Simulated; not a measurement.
# Si(111) with OH on 50 % of the top atoms and H on the rest: bands and core levels, part 3 of 4

Wanted: the XPS lines and the band structure of Si(111) with OH on 50 % of the top atoms and H on the rest.

DFT, PBE, plane-wave PAW, scalar-relativistic; PAW set soft_1 (the session's first sound run).

So far, gap on the k-mesh (eV): step 2 (relaxation) 1.06.

## (3) Bands by layer (continued)

This run's widths, added to any smearing of the DOS itself: Gaussian 0.15 eV, Lorentzian 0.05 eV plus 0.05 an eV of depth. Table of intensity by binding energy, zero at the valence-band maximum; values in % of the maximum within 13 eV:

| binding energy (eV) | 21.2 eV | 100 eV | 1486.7 eV | 9251.7 eV |
| --- | --- | --- | --- | --- |
| -1 | 0.557 | 0.722 | 0.957 | 0.597 |
| 0 | 2.46 | 4.80 | 5.79 | 1.83 |
| 1 | 14.9 | 26.2 | 29.6 | 8.10 |
| 2 | 25.0 | 41.3 | 53.0 | 20.5 |
| 3 | 47.4 | 57.8 | 58.5 | 24.3 |
| 4 | 97.3 | 93.3 | 59.0 | 28.3 |
| 5 | 41.7 | 43.5 | 40.1 | 28.9 |
| 6 | 22.5 | 28.1 | 63.7 | 56.0 |
| 7 | 19.2 | 24.0 | 60.5 | 55.7 |
| 8 | 30.9 | 33.2 | 60.0 | 56.4 |
| 9 | 28.2 | 33.5 | 88.8 | 88.4 |
| 10 | 17.5 | 24.1 | 78.6 | 79.3 |
| 11 | 4.91 | 9.45 | 41.2 | 42.5 |
| 12 | - | 2.48 | 9.86 | 10.0 |
| 13 | - | 1.12 | 3.44 | 3.30 |
| 14 | - | 0.801 | 2.12 | 1.91 |
| 15 | - | 0.712 | 1.69 | 1.39 |
| 16 | - | 0.762 | 1.65 | 1.23 |
| 17 | - | 0.991 | 2.00 | 1.33 |
| 18 | - | 1.63 | 3.14 | 1.88 |
| 19 | - | 3.83 | 7.16 | 4.01 |
| 20 | - | 17.0 | 31.4 | 17.0 |
| 21 | - | 20.6 | 38.0 | 20.6 |
| 22 | - | 4.30 | 7.98 | 4.39 |

Maxima picked by a test of local sharpness, so broad peaks and shoulders can be missing; peaks within 0.45 eV of a curve's cut are left out. Valence peaks, by row, the first 40 of 46 rows:

| photon energy (eV) | binding energy (eV) | height (% of the maximum within 13 eV) | main shell | its share (%) |
| --- | --- | --- | --- | --- |
| 21.2 | 9.227 | 31.21 | O 2p | 68.35 |
| 21.2 | 8.677 | 28.14 | O 2p | 68.39 |
| 21.2 | 7.927 | 32.41 | O 2p | 73.18 |
| 21.2 | 7.177 | 20.48 | O 2p | 55.25 |
| 21.2 | 6.327 | 24.18 | O 2p | 50.12 |
| 21.2 | 5.127 | 44.55 | O 2p | 77.38 |
| 21.2 | 4.277 | 100 | O 2p | 83.02 |
| 21.2 | 3.927 | 98.36 | O 2p | 76.11 |
| 21.2 | 2.877 | 51.7 | O 2p | 56.98 |
| 21.2 | 2.277 | 33.29 | O 2p | 49.97 |
| 21.2 | 1.677 | 37.4 | O 2p | 49.99 |
| 21.2 | 0.4271 | 7.201 | Si 3p | 59.53 |
| 100 | 20.58 | 32.7 | O 2s | 91.96 |
| 100 | 9.277 | 37.48 | O 2p | 52.69 |
| 100 | 8.677 | 32.22 | O 2p | 55.34 |
| 100 | 7.927 | 34.87 | O 2p | 63.02 |
| 100 | 7.127 | 24.77 | O 2p | 42.04 |
| 100 | 6.377 | 30.67 | O 2p | 35.24 |
| 100 | 5.127 | 46.36 | O 2p | 68.87 |
| 100 | 4.327 | 100 | O 2p | 77.36 |
| 100 | 3.927 | 94 | O 2p | 73.77 |
| 100 | 2.877 | 63.22 | Si 3p | 51.46 |
| 100 | 2.277 | 52.63 | Si 3p | 65.69 |
| 100 | 1.677 | 57.59 | Si 3p | 65.25 |
| 100 | 0.4271 | 14.96 | Si 3p | 82.23 |
| 1487 | 20.58 | 60.39 | O 2s | 95.33 |
| 1487 | 9.327 | 100 | Si 3s | 90.35 |
| 1487 | 7.927 | 61.16 | Si 3s | 81.95 |
| 1487 | 6.577 | 87.53 | Si 3s | 79.21 |
| 1487 | 5.177 | 45.8 | Si 3s | 58.92 |
| 1487 | 3.727 | 62.09 | Si 3p | 48.29 |
| 1487 | 2.877 | 65.94 | Si 3p | 70.3 |
| 1487 | 2.277 | 65.38 | Si 3p | 74.49 |
| 1487 | 1.677 | 68.07 | Si 3p | 76.68 |
| 1487 | 0.4271 | 17.7 | Si 3p | 92.36 |
| 9252 | 20.58 | 32.65 | O 2s | 93.33 |
| 9252 | 9.377 | 100 | Si 3s | 98.13 |
| 9252 | 7.927 | 57.14 | Si 3s | 95.37 |
| 9252 | 6.577 | 80.29 | Si 3s | 94.42 |
| 9252 | 5.177 | 34.12 | Si 3s | 84.79 |

The planar mean, electrostatic potential oscillates, so the rows of the table below give means over windows of 1 Å about each position, cut where the curve ends. Its maxima inside the range that stand out by 2 % of the span (Å: eV): 10.4: 2.07, 13.5: 2.07, 16.6: 1.90. Its minima: 8.9: -10.1, 12.0: -10.1, 15.2: -10.1, 17.1: 0.895.

From the valence-band maximum. Table of planar mean, electrostatic potential by z; means over each step:

z (Å), planar mean, electrostatic potential (eV) and a bar from the least value:
```
        0        4.6 ##############################
        1        4.6 ##############################
        2        4.6 ##############################
        3        4.6 ##############################
        4        4.6 ##############################
        5        4.6 ##############################
        6        4.4 ##############################
        7        2.6 #########################
        8       -3.2 ############
        9       -8.3 
       10       -0.8 #################
       11       -2.0 ###############
       12       -8.5 
       13       -2.1 ###############
       14       -0.7 ##################
       15       -8.3 
       16       -3.4 ############
       17        1.3 ######################
       18        3.3 ###########################
       19        4.5 ##############################
       20        4.5 ##############################
       21        4.5 ##############################
       22        4.5 ##############################
       23        4.5 ##############################
       24        4.5 ##############################
```

The intensity has structure finer than the step of the table below, so its rows give means over 1 eV, whole bins alone (the curve runs from -22.5 to 1.45 eV). Peaks (eV: height): O K -8.0: 27.6, -4.3: 100.0; O K, E along x -8.0: 37.7, -4.5: 78.5; O K, E along y -4.0: 179; O K, E along z -9.3: 53.7, -4.5: 82.9; Si K-beta -1.9: 99.9.

Shapes are the site's partial DOS without matrix elements, which overweights lines from ligand s bands. Intensity against emission energy less the core level's binding energy, zero at the valence-band maximum; means over each step; 7 of 9 lines; values in % of the unpolarised maximum:

| emission energy less the core level's binding energy (eV) | O K | O K, E along x | O K, E along y | O K, E along z | Si K-beta | Si K-beta, E along x | Si K-beta, E along y |
| --- | --- | --- | --- | --- | --- | --- | --- |
| -21 | 1.14 | 2.92 | 0.199 | 0.291 | 0.794 | 0.248 | 0.242 |
| -20 | 1.03 | 2.61 | 0.192 | 0.296 | 0.770 | 0.274 | 0.268 |
| -19 | 0.363 | 0.758 | 0.111 | 0.221 | 0.434 | 0.281 | 0.279 |
| -18 | 0.250 | 0.405 | 0.105 | 0.241 | 0.379 | 0.321 | 0.319 |
| -17 | 0.246 | 0.331 | 0.115 | 0.293 | 0.409 | 0.383 | 0.381 |
| -16 | 0.282 | 0.338 | 0.132 | 0.375 | 0.481 | 0.471 | 0.468 |
| -15 | 0.352 | 0.393 | 0.156 | 0.506 | 0.601 | 0.602 | 0.599 |
| -14 | 0.476 | 0.505 | 0.190 | 0.733 | 0.802 | 0.817 | 0.811 |
| -13 | 0.719 | 0.724 | 0.238 | 1.19 | 1.20 | 1.24 | 1.23 |
| -12 | 1.39 | 1.27 | 0.317 | 2.58 | 2.36 | 2.46 | 2.43 |
| -11 | 4.31 | 3.43 | 0.498 | 9.01 | 6.13 | 6.53 | 6.45 |
| -10 | 14.9 | 12.4 | 1.00 | 31.4 | 11.9 | 13.0 | 12.8 |
| -9 | 25.1 | 24.4 | 1.74 | 49.3 | 15.1 | 16.7 | 16.2 |
| -8 | 24.0 | 31.9 | 2.39 | 37.6 | 15.1 | 15.6 | 15.2 |
| -7 | 14.5 | 26.4 | 3.99 | 13.2 | 23.4 | 22.6 | 22.8 |
| -6 | 19.2 | 38.0 | 8.02 | 11.5 | 28.4 | 26.9 | 27.1 |
| -5 | 48.7 | 65.7 | 34.9 | 45.4 | 30.1 | 27.6 | 28.5 |
| -4 | 85.9 | 52.5 | 150 | 54.9 | 62.5 | 56.3 | 60.0 |
| -3 | 35.9 | 19.0 | 73.8 | 15.0 | 85.6 | 85.3 | 83.6 |
| -2 | 20.2 | 11.5 | 41.6 | 7.55 | 97.8 | 101 | 98.7 |
| -1 | 9.47 | 5.11 | 20.0 | 3.34 | 59.5 | 66.1 | 66.2 |
| 0 | 1.96 | 1.45 | 3.62 | 0.813 | 18.1 | 23.2 | 23.6 |

Window up to 4.6 eV. Shell moments, by row:

| element | shell | occupied states an atom | centre of occupied part (eV) | rms width of occupied part (eV) | centre up to the window's top (eV) | rms width up to the window's top (eV) |
| --- | --- | --- | --- | --- | --- | --- |
| O | 2s | 1.648 | -18.75 | 4.913 | -16.85 | 7.737 |
| O | 2p | 5.07 | -5.376 | 2.782 | -5.047 | 3.189 |
| H | 1s | 0.915 | -6.375 | 4.6 | -3.604 | 5.921 |
| Si | 3s | 1.195 | -8.036 | 2.532 | -5.179 | 5.331 |
| Si | 3p | 2.714 | -3.76 | 2.685 | -1.275 | 4.043 |

Table of broadened DOS, unweighted empty DOS by E, zero at the valence-band maximum; read off at these points:

| E (eV) | broadened DOS, unweighted empty DOS (states/eV/cell) |
| --- | --- |
| -0.95 | 0 |
| -0.75 | 0 |
| -0.65 | 0 |
| -0.45 | 0 |
| -0.25 | 0 |
| -0.05 | 0 |
| 0.05 | 7.9e-5 |
| 0.25 | 0.00268 |
| 0.45 | 0.0441 |
| 0.65 | 0.360 |
| 0.75 | 0.795 |
| 0.95 | 2.32 |
| 1.15 | 3.63 |
| 1.25 | 3.84 |
| 1.45 | 4.65 |
| 1.65 | 8.07 |
| 1.85 | 12.3 |
| 1.95 | 13.5 |
| 2.15 | 14.0 |
| 2.35 | 14.0 |
| 2.45 | 14.7 |
| 2.65 | 17.1 |
| 2.85 | 19.1 |
| 3.05 | 19.7 |
| 3.15 | 19.8 |
| 3.35 | 20.2 |
| 3.55 | 20.1 |
| 3.75 | 19.3 |
| 3.85 | 20.0 |
| 4.05 | 25.4 |

Recipe: projected DOS times atomic cross section and asymmetry factor (unpolarised light, 45° from the beam), occupied states only, Fermi edge at 20 K, a Lorentzian width of 0.05 eV growing by 0.05 eV per eV of binding energy, and a resolution of 0.15 eV. Each atom is damped by exp[−depth/(λ cos θ)], θ = 0° from the normal, λ from the universal curve. Curves are cut 10 eV under the photon energy, above any shell that the free atom's threshold puts out of reach, or at the lower edge of the window: 11.2 eV at 21.2 eV, 22.5 eV at 100 eV, 22.5 eV at 1486.7 eV and 22.5 eV at 9251.7 eV. Matrix elements of the solid and inelastic losses aren't modelled, nor non-dipole terms, which matter above 3 keV.

How the area divides among the shells (%):

| shell | 21.2 eV | 100 eV | 1486.7 eV | 9251.7 eV |
| --- | --- | --- | --- | --- |
| O 2s | 0.0 | 12.3 | 14.6 | 10.3 |
| O 2p | 65.5 | 45.2 | 3.8 | 0.5 |
| H 1s | 16.4 | 1.1 | 0.1 | 0.0 |
| Si 3s | 4.2 | 12.7 | 56.7 | 81.9 |
| Si 3p | 13.9 | 28.8 | 24.8 | 7.3 |

Cross sections used, in Mb an electron:

| shell | 21.2 eV | 100 eV | 1486.7 eV | 9251.7 eV |
| --- | --- | --- | --- | --- |
| O 2s | - | 0.26 | 9.4e-4 | 4.8e-6 |
| O 2p | 2.7 | 0.29 | 6.3e-5 | 5.3e-8 |
| H 1s | 1.9 | 0.019 | 3.0e-6 | 6.0e-9 |
| Si 3s | 0.13 | 0.076 | 5.3e-4 | 4.8e-6 |
| Si 3p | 0.15 | 0.070 | 8.8e-5 | 1.4e-7 |

Regions along c: top from 15.2 to 21.7 Å, middle from 9.8 to 14.9 Å, bottom from 3.0 to 9.5 Å.

States with weight above 0.08 nearest the zero at K of the zone, within the window kept, -7.4 to 4.9 eV (levels that the program groups as degenerate share a row):

| E (eV) | weight, total | weight, top | weight, middle | weight, bottom |
| --- | --- | --- | --- | --- |
| -2.78 | 0.13 | 0.07 | 0.04 | 0.01 |
| -2.42 | 0.16 | 0.04 | 0.10 | 0.02 |
| -2.30 | 0.96 | 0.09 | 0.59 | 0.24 |
| -2.19 | 0.66 | 0.16 | 0.43 | 0.06 |
| -1.78 | 0.18 | 0.09 | 0.08 | 0.01 |
| 2.13 | 0.79 | 0.13 | 0.55 | 0.09 |
| 2.53 | 0.56 | 0.07 | 0.32 | 0.14 |
| 2.58 | 0.55 | 0.10 | 0.30 | 0.12 |
| 2.64 | 0.66 | 0.08 | 0.36 | 0.19 |
| 2.76 | 0.39 | 0.06 | 0.21 | 0.10 |

States with weight above 0.08 nearest the zero at Γ of the zone, within the window kept, -7.4 to 4.9 eV (levels that the program groups as degenerate share a row):

| E (eV) | weight, total | weight, top | weight, middle | weight, bottom |
| --- | --- | --- | --- | --- |
| -1.96 | 0.10 | 0.04 | 0.03 | 0.02 |
| -1.39 | 0.90 | 0.14 | 0.52 | 0.21 |
| -0.90 | 1.00 | 0.06 | 0.71 | 0.17 |
| -0.89 | 0.99 | 0.05 | 0.71 | 0.19 |
| -0.46 | 0.99 | 0.20 | 0.26 | 0.43 |
| -0.43 | 0.98 | 0.18 | 0.26 | 0.45 |
| -0.02 | 0.99 | 0.20 | 0.49 | 0.23 |
| 0.00 | 0.98 | 0.21 | 0.48 | 0.20 |
| 1.54 | 0.39 | 0.18 | 0.17 | 0.02 |
| 1.79 | 0.70 | 0.08 | 0.45 | 0.14 |

States with weight above 0.08 nearest the zero at M of the zone, within the window kept, -7.4 to 4.9 eV (levels that the program groups as degenerate share a row):

| E (eV) | weight, total | weight, top | weight, middle | weight, bottom |
| --- | --- | --- | --- | --- |
| -1.85 | 0.50 | 0.10 | 0.23 | 0.14 |
| -1.76 | 0.44 | 0.07 | 0.15 | 0.19 |
| -1.33 | 0.57 | 0.11 | 0.29 | 0.14 |
| -1.17 | 0.44 | 0.14 | 0.21 | 0.05 |
| 1.06 | 0.62 | 0.06 | 0.43 | 0.10 |
| 1.07 | 0.38 | 0.04 | 0.25 | 0.07 |
| 1.60 | 0.52 | 0.09 | 0.30 | 0.11 |
| 1.70 | 0.51 | 0.11 | 0.17 | 0.17 |
| 1.73 | 0.52 | 0.11 | 0.12 | 0.23 |
| 1.78 | 0.44 | 0.07 | 0.22 | 0.14 |

The largest force component on a free atom is 0.009 eV/Å, so the atoms are at rest for these settings too.

## (4) Z+1 stand-in on atom 7

System of this step: Si23PH8O2. The cell holds 34 atoms: 8 H, 2 O, 1 P and 23 Si. Its edges and angles: a = 7.679 Å, b = 7.679 Å, c = 24.634 Å, α = 90.0°, β = 90.0°, γ = 60.0°. It derives from Si. Regions: ad, 6 atoms (2 O and 4 H); L1, 4 atoms (1 P and 3 Si); L2, 4 atoms (4 Si); L3, 4 atoms (4 Si); mid, 4 atoms (4 Si); rest, 12 atoms (8 Si and 4 H). Vacuum lies along c.

An atom with a screened core hole acts much like the next element, so total energies with that element on different sites give core-level shifts.

input.yaml reads:

```yaml
crystal:
  lattice:
    - [7.6791796437, 0.0, 0.0]
    - [3.8395898218, 6.6503646517, 0.0]
    - [0.0, 0.0, 24.6337769138]
  atoms:
    - { symbol: H, position: [0.0832535334, 0.0162032359, 0.7191959049] }
    - { symbol: H, position: [0.5832535334, 0.0162032359, 0.7191959049] }
    - { symbol: O, position: [-0.0122167323, -0.008880276, 0.6998225819] }
    - { symbol: O, position: [0.4877832677, -0.008880276, 0.6998225819] }
    - { symbol: H, position: [0.0011693717, 0.4975008959, 0.6917635974] }
    - { symbol: H, position: [0.5011693717, 0.4975008959, 0.6917635974] }
    - { symbol: P, position: [-0.0004743796, -0.0025156572, 0.6315253116] }
    - { symbol: Si, position: [0.4995256204, -0.0025156572, 0.6315253116] }
    - { symbol: Si, position: [0.001280118, 0.4979178938, 0.6307074436] }
    - { symbol: Si, position: [0.501280118, 0.4979178938, 0.6307074436] }
    - { symbol: Si, position: [0.8346721638, 0.3311254016, 0.5993760863] }
    - { symbol: Si, position: [0.3346721638, 0.3311254016, 0.5993760863] }
    - { symbol: Si, position: [0.8329829354, 0.8315380146, 0.5995463655] }
    - { symbol: Si, position: [0.3329829354, 0.8315380146, 0.5995463655] }
    - { symbol: Si, position: [0.8337015581, 0.3329847729, 0.5034974758] }
    - { symbol: Si, position: [0.3337015581, 0.3329847729, 0.5034974758] }
    - { symbol: Si, position: [0.8331768149, 0.8338499343, 0.5034822151] }
    - { symbol: Si, position: [0.3331768149, 0.8338499343, 0.5034822151] }
    - { symbol: Si, position: [0.1667138784, 0.1669041847, 0.4710231654] }
    - { symbol: Si, position: [0.6667138784, 0.1669041847, 0.4710231654] }
    - { symbol: Si, position: [0.1667966405, 0.6666156052, 0.4711220665] }
    - { symbol: Si, position: [0.6667966405, 0.6666156052, 0.4711220665] }
    - { symbol: Si, position: [0.166666667, 0.166666667, 0.375247085] }
    - { symbol: Si, position: [0.666666667, 0.166666667, 0.375247085] }
    - { symbol: Si, position: [0.166666667, 0.666666667, 0.375247085] }
    - { symbol: Si, position: [0.666666667, 0.666666667, 0.375247085] }
    - { symbol: Si, position: [0.0, 0.0, 0.343430893] }
    - { symbol: Si, position: [0.5, 0.0, 0.343430893] }
    - { symbol: Si, position: [0.0, 0.5, 0.343430893] }
    - { symbol: Si, position: [0.5, 0.5, 0.343430893] }
    - { symbol: H, position: [0.0, 0.0, 0.284162677] }
    - { symbol: H, position: [0.5, 0.0, 0.284162677] }
    - { symbol: H, position: [0.0, 0.5, 0.284162677] }
    - { symbol: H, position: [0.5, 0.5, 0.284162677] }
kpoints:
  mp_grid: { grid: [3, 3, 1] }
scf:
  occupations: { method: fermi_dirac, width: 0.02 }
  n_extra_bands: 26
hamiltonian:
  xc: pbe
  pseudopotentials: { kind: paw, paw: { folder: soft_1 } }
output:
  forces: true
  write_potential: true
  volumetric_format: []
efield:
  axis: 3
  dipole_correction: true
```

Run with:

```console
dft run input.yaml --threads 4 --pin off --max-ram 11264MiB --backend cpu --events-out ev --progress --plain --runs-dir out
```

Numbers of over 12 decimals in the logs are rounded to 6 here.

The program printed:

```text
[...]
Crystal: 34 atoms, lattice volume = 1258.031 Å³
Basis set: ecut = 420 eV, 24545 PW (Γ), exchange–correlation on 108×108×360 points (8 copies of the dense FFT grid, shifted against one another)
Bands: 85, of which v1, the nominal top of the filled ones, is band 59 counted from 1 (58 counted from 0)
Symmetry: 1 space group operations
[...]
k-points: 5 of 9 (time reversal used)
[...]
SCF iter   1: F=—  HF=-16647.161363 eV  |F-HF|=—  |Δ(HF+E_count)|=         —  Δρ=4.61e-2  dr2=2.60e1  ethr=3.10e-3  p=0.000 e·Å  D=1.23e-7 V/Å  ΔV_dip=-0.00 eV  dr2_dipole=3.20e-1  V_vac-E_F(+/−)=5.51/5.51 eV  ⟨swp⟩=9.4  Hψ=2639  notcnv=0  defer=36
[...]
SCF iter  15: F=-16640.032825 eV  HF=-16640.032825 eV  |F-HF|=2.94e-8  |Δ(HF+E_count)|=   2.26e-8  Δρ=8.12e-7  dr2=1.91e-8  ethr=8.55e-11  p=0.137 e·Å  D=1.97e-2 V/Å  ΔV_dip=-0.48 eV  dr2_dipole=8.01e-11  V_vac-E_F(+/−)=3.20/3.68 eV  ⟨swp⟩=28.4  Hψ=5030  notcnv=0
SCF 1 converged in 15 iterations: F = -16640.032825 eV  dr2 = 1.91e-8
[...]
SCF converged after 15 iterations
Free energy (F): -16640.032825 eV
[...]
Internal energy: -16640.013136 eV  (E = F + TS)
E sigma→0 (E₀):  -16640.022980 eV
Entropy (-TS):   -0.019689 eV (-0.579 meV/atom)
Fermi energy:    0.863627 eV
Dipole field:    D = 0.019681 V/Å  (p = 0.136828 e·Å, saw-weighted, corrected)
Work function:   Φ+ = 3.1989 eV   Φ− = 3.6837 eV
[...]
--- Forces (eV/Å), atoms counted from 1 ---
  atom   1  H      0.37213991     0.06120383    -0.18316527
  atom   2  H      0.01698803     0.00142818    -0.02608580
  atom   3  O     -0.45896395    -0.12702119    -0.73613447
  atom   4  O     -0.05366956    -0.04581634     0.08679417
  atom   5  H     -0.02796536     0.00489229     0.01480485
  atom   6  H      0.02523811     0.00457939     0.01660424
  atom   7  P      0.13288546    -0.03294637    -0.31565704
  atom   8  Si     0.00058383     0.12988105    -0.04280662
  atom   9  Si     0.16478301    -0.11478581     0.07108446
  atom  10  Si    -0.18706905    -0.11803931     0.07670289
  atom  11  Si     0.01383292     0.05419165     0.18511600
  atom  12  Si     0.00126439    -0.03550917    -0.02871480
  atom  13  Si    -0.13921872     0.07547518     0.26126230
  atom  14  Si     0.12051541     0.09825764     0.22462094
  atom  15  Si    -0.00611182    -0.21880622    -0.16393301
  atom  16  Si    -0.00511975    -0.02128495    -0.05504791
  atom  17  Si     0.18125031     0.09031578    -0.11881143
  atom  18  Si    -0.18531223     0.08376776    -0.12353118
  atom  19  Si     0.04394847     0.02988356     0.11822736
  atom  20  Si    -0.03534558     0.02846182     0.11830886
  atom  21  Si     0.00648760    -0.00723149     0.09373991
  atom  22  Si     0.00826283     0.03369325     0.40238865
  atom  23  Si    -0.02474166    -0.01299854    -0.09016865
  atom  24  Si     0.02795866    -0.01317452    -0.08974887
  atom  25  Si     0.00006333     0.02498434    -0.07205041
  atom  26  Si     0.00234707     0.00482509    -0.13824830
  atom  27  Si     0.00015753    -0.00047687     0.87263371
  atom  28  Si    -0.00077561     0.04006963     0.90576134
  atom  29  Si     0.03633733    -0.01728534     0.90723405
  atom  30  Si    -0.03540792    -0.01672897     0.90799811
  atom  31  H      0.00107591     0.00360830    -0.77470252
  atom  32  H      0.00115109    -0.01336861    -0.76750069
  atom  33  H     -0.01650989     0.01276184    -0.76860906
  atom  34  H      0.01890668     0.01318760    -0.76835282
  max |Σ_I F_I| component: 3.32e-5 eV/Å
--- Band table (eV; the first three rows and the last of 5) ---
  k-point 0: bands = [... 55 lower, -0.7039, -0.2177, -0.2075, 0.4330, 0.8712, 0.8784, 0.9899, 1.1639, ... 22 higher]
  k-point 1: bands = [... 55 lower, -1.3068, -1.1868, -0.6148, 0.8284, 1.2569, 1.4450, 1.7319, 1.8696, ... 22 higher]
  k-point 2: bands = [... 55 lower, -1.3295, -1.1140, -0.6015, 0.8784, 1.2274, 1.4200, 1.7076, 1.8541, ... 22 higher]
  k-point 4: bands = [... 55 lower, -1.5522, -1.4649, -1.3695, 1.4152, 1.8336, 2.1033, 2.3293, 2.3850, ... 22 higher]
```

It took 19 s on 4 threads of Intel Xeon Platinum 8488C (Sapphire Rapids), shared host; peak memory 2.5 GiB.

This run has no spin polarisation although its electron count is odd.

Numbers from this step:

- free energy: -16640.0328 eV
- energy at zero smearing: -16640.0230 eV
- smearing term TS: 0.01969 eV
- Fermi energy: 0.8636 eV
- symmetry operations: 1

## (5) Z+1 stand-in on atom 10

System of this step: Si23PH8O2. The cell holds 34 atoms: 8 H, 2 O, 23 Si and 1 P. Cell: a = 7.679 Å, b = 7.679 Å, c = 24.634 Å, α = 90.0°, β = 90.0°, γ = 60.0°. It derives from Si. Regions: ad, 6 atoms (2 O and 4 H); L1, 4 atoms (3 Si and 1 P); L2, 4 atoms (4 Si); L3, 4 atoms (4 Si); mid, 4 atoms (4 Si); rest, 12 atoms (8 Si and 4 H). Vacuum lies along c.

The same swap on atom 10.

input.yaml: that of step 4 with these lines changed.

```diff
@@ -12,6 +12,6 @@
     - { symbol: H, position: [0.5011693717, 0.4975008959, 0.6917635974] }
-    - { symbol: P, position: [-0.0004743796, -0.0025156572, 0.6315253116] }
+    - { symbol: Si, position: [-0.0004743796, -0.0025156572, 0.6315253116] }
     - { symbol: Si, position: [0.4995256204, -0.0025156572, 0.6315253116] }
     - { symbol: Si, position: [0.001280118, 0.4979178938, 0.6307074436] }
-    - { symbol: Si, position: [0.501280118, 0.4979178938, 0.6307074436] }
+    - { symbol: P, position: [0.501280118, 0.4979178938, 0.6307074436] }
     - { symbol: Si, position: [0.8346721638, 0.3311254016, 0.5993760863] }
```

The program printed:

```text
[...]
Crystal: 34 atoms, lattice volume = 1258.031 Å³
Basis set: ecut = 420 eV, 24545 PW (Γ), exchange–correlation on 108×108×360 points (8 copies of the dense FFT grid, shifted against one another)
Bands: 85, of which v1, the nominal top of the filled ones, is band 59 counted from 1 (58 counted from 0)
Symmetry: 1 space group operations
[...]
k-point 1: bands = [... 55 lower, -1.3175, -1.0796, -0.5766, 0.8882, 1.2908, 1.6599, 1.6862, 1.7792, ... 22 higher]
  k-point 2: bands = [... 55 lower, -1.2786, -1.1021, -0.5790, 0.8783, 1.3080, 1.6424, 1.7508, 1.8464, ... 22 higher]
  k-point 4: bands = [... 55 lower, -1.5150, -1.4388, -1.3655, 1.7684, 1.8249, 1.9934, 2.1913, 2.3592, ... 22 higher]
[key lines of the parts left out:]
SCF converged after 15 iterations
Free energy (F): -16640.736453 eV
Fermi energy:    0.879544 eV
Dipole field:    D = 0.022668 V/Å  (p = 0.157598 e·Å, saw-weighted, corrected)
Work function:   Φ+ = 3.1398 eV   Φ− = 3.6982 eV
```

Elapsed: 19 s, on 4 threads; peak memory 2.4 GiB; 73 s of CPU time.

Numbers from this step:

```
free energy             : -16640.7365 eV
energy at zero smearing : -16640.7245 eV
smearing term TS        : 0.02386 eV
Fermi energy            : 0.8795 eV
```

[end of part 3 of 4]

[Logs are printed without paths, hosts, clocks, repeated set-up lines and the standing remarks that a program may print on its own settings, such as how far it seeks lower states.]

[Hosts, paths, dates, database ids (printed as entryN), source tags and the programs' standing remarks are cut or masked in the printed files.]

[Maps of the electrostatic potential energy from the program leave out the sawtooth potential of an applied field or a dipole correction, so their vacuum need not be flat; work functions include it.]
